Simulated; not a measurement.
# Settings and their price: twisted blue phosphorene bilayer, 77.90° (124 atoms)

The cell holds 124 atoms: 124 P. Its edges and angles: a = 18.262 Å, b = 18.262 Å, c = 17.960 Å, α = 90.0°, β = 90.0°, γ = 120.0°. It derives from P (blue phosphorene). Blue phosphorene (a = 3.28 Å) under blue phosphorene (a = 3.28 Å), bilayer, commensurate cell of 31 unit cells a layer, twist 77.90 deg; facing planes 3.48 Å apart; 12 Å of vacuum; layers as built, displaced by a Gaussian of 0.01 Å. Regions: layer 1, 62 atoms (62 P); layer 2, 62 atoms (62 P). Vacuum lies along c.

Geometry: as built.

Reference run: Kohn-Sham DFT, PBE+D3(BJ), PAW (set soft_2), plane waves, cutoff 420 eV, Γ point, fermi-dirac smearing of 0.05 eV.

| Item | Value |
| --- | --- |
| r.m.s. force component | 0.1389 eV/Å |
| gap (highest filled to lowest empty level) | 1.487 eV |
| SCF cycles | 10 |
| time | 2.3 min on 4 threads of Arm Neoverse V1, shared host |

Variants, in no order:
A. functional BLYP+D3(BJ)
B. dispersion off
C. support functions medium
D. k-mesh 2×2×1
E. functional LDA (no dispersion)

**Question.** Rank the variants by how far their forces lie from the reference's, least first.

C, D, B, A, E.

| variant | Δ force, r.m.s. (meV/Å) | share of r.m.s. force (%) |
| --- | --- | --- |
| C. support functions medium | 0.255 | 0.183 |
| D. k-mesh 2×2×1 | 2.61 | 1.88 |
| B. dispersion off | 38.1 | 27.4 |
| A. functional BLYP+D3(BJ) | 62.7 | 45.1 |
| E. functional LDA (no dispersion) | 114 | 82.4 |

[Hosts, paths, dates, database ids (printed as entryN), source tags and the programs' standing remarks are cut or masked in the printed files.]
